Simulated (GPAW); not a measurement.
Consider zinc-blende (GaAs)1-x(InAs)x, x = 0.25.

```xyz
16
Lattice="0.0000 5.7542 5.7542 5.7542 0.0000 5.7542 5.7542 5.7542 0.0000" Properties=species:S:1:pos:R:3 pbc="T T T"
Ga    5.7542    5.7518   11.5044
As    1.4417    1.4346    1.4346
Ga    2.8888    8.6277    5.7593
As    4.3281    4.3112    1.4436
Ga    2.8871    5.7609    8.6315
As    4.3760    1.3936    4.2618
Ga    5.7744    8.6323    8.6357
As    7.2625    4.2652    4.2664
Ga    5.7583    8.6254    2.8779
As    1.3867    4.3628    4.2614
Ga    8.6261    5.7465    8.6221
As    4.2570    7.2389    4.2535
In    8.6281    8.6245    5.7489
As    4.3151    4.3092    7.3020
In    5.7428    5.7428    5.7338
As    7.1840    7.1792    7.2900
```

Absorber: atom 6, with 3 Ga at 2.46 Å and 1 In at 2.58 Å (distorted tetrahedral). Method: GPAW, LDA, excited-electron core hole (neutral cell), 16-atom cell with 8.1 Å between holes, 4×4×4 k points, dipole transitions, Gaussian full width 2.14 eV up to 4 eV, rising linearly to 3.5 eV at 25 eV.

Question: Where do the maxima of the As K edge fall?

Main maxima up to 26 eV above the zero (height): 3.4 eV (1.50), 6.0 eV (1.31), 12.0 eV (0.81), 16.8 eV (0.86) and 23.8 eV (0.96). A K edge sees empty p states on the absorber. 

The As K spectrum (energy from the lowest empty level; intensity scaled to a mean of 1 over the first 20 eV):

```csv
E (eV),intensity
-2.0,0.02
-1.0,0.20
0.0,0.73
1.0,1.18
2.0,1.27
3.0,1.46
4.0,1.44
5.0,1.28
6.0,1.31
7.0,1.24
8.0,1.09
9.0,0.87
10.0,0.75
11.0,0.77
12.0,0.81
13.0,0.78
14.0,0.75
15.0,0.76
16.0,0.83
17.0,0.86
18.0,0.82
19.0,0.83
20.0,0.87
21.0,0.89
22.0,0.90
23.0,0.94
24.0,0.96
25.0,0.90
26.0,0.77
27.0,0.64
```

The script folds with a Gaussian, whereas the core hole's own line is a Lorentzian, so the onset is too steep and the first peak too high. The cell shows no gap over 0.35 eV; the host's own band filling, the defect's levels or the functional may be the cause.

Measured cost of the runs behind these results (GPAW, LDA, InGa3As4, 16 atoms, k-mesh 3×3×3, cutoff 400 eV), all on 4 MPI ranks of Intel Xeon Platinum 8488C (Sapphire Rapids), shared host:

| run | spectrum's k-mesh | empty bands | core hole | wall time |
| --- | --- | --- | --- | --- |
| SCF | – | – | – | 38 s |
| core-level spectrum | 4×4×4 | 195 | XCH | 4.7 min |

[Banner, clock and machine lines of the logs are left out without a mark of their own.]

[Logs are printed without paths, hosts, clocks, repeated set-up lines and the standing remarks that a program may print on its own settings, such as how far it seeks lower states.]

[Hosts, paths, dates, database ids (printed as entryN), source tags and the programs' standing remarks are cut or masked in the printed files.]

[Lists of maxima count a maximum above −3 eV only where it reaches 4 % of the highest in the window and stands out from its surroundings by 2 % of it (1.5 % where it reaches 55 %); shoulders and weaker maxima are passed over, and of the rest the first, up to two pre-edge ones and the few strongest are named.]
